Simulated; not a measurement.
Rows from a G0W0 calculation on AsP (puckered monolayer) (G0W0 on PBEsol, plane waves, PAW; PAW set soft_1; 2×2×1 mesh, 386 empty bands, screening to 54 eV, PAW set soft_1 files), in eV. Spin-orbit coupling is left out.

| row | k | band | start | Σx | Σc at the solution | Vxc |
| --- | --- | --- | --- | --- | --- | --- |
| A | Γ | v2 | -5.979 | -17.145 | 2.438 | -14.773 |
| B | Γ | c2 | -2.829 | -6.966 | -4.758 | -12.001 |
| C | Γ | v1 | -4.534 | -15.820 | 1.699 | -14.282 |
| D | Γ | c1 | -3.898 | -7.590 | -3.364 | -10.966 |

**Question.** Give the quasiparticle energies and the shift of each level.

The quasiparticle equation reads E = start + Σx + Σc(E) − Vxc.

| row | E (eV) | shift (eV) |
| --- | --- | --- |
| A | -5.913 | +0.066 |
| B | -2.552 | +0.277 |
| C | -4.373 | +0.161 |
| D | -3.885 | +0.012 |

The gap over the computed points goes from 0.64 eV to 0.49 eV.

Limits: not at the basis limit; coarse mesh for a sheet; no spin-orbit coupling.

Run time: 40 s on 4 threads of Arm Neoverse V1, shared host (G0W0, PBEsol, AsP, 4 atoms, k-mesh 2×2×1, cutoff 420 eV, 386 empty bands, screening cutoff 54 eV, contour deformation).

[Runs of the session that timed out or met a known fault of the program may be left out.]

[Cells called generated may have been cut or substituted from an entry of the Crystallography Open Database or the Materials Project.]

[Hosts, paths, dates, database ids (printed as entryN), source tags and the programs' standing remarks are cut or masked in the printed files.]
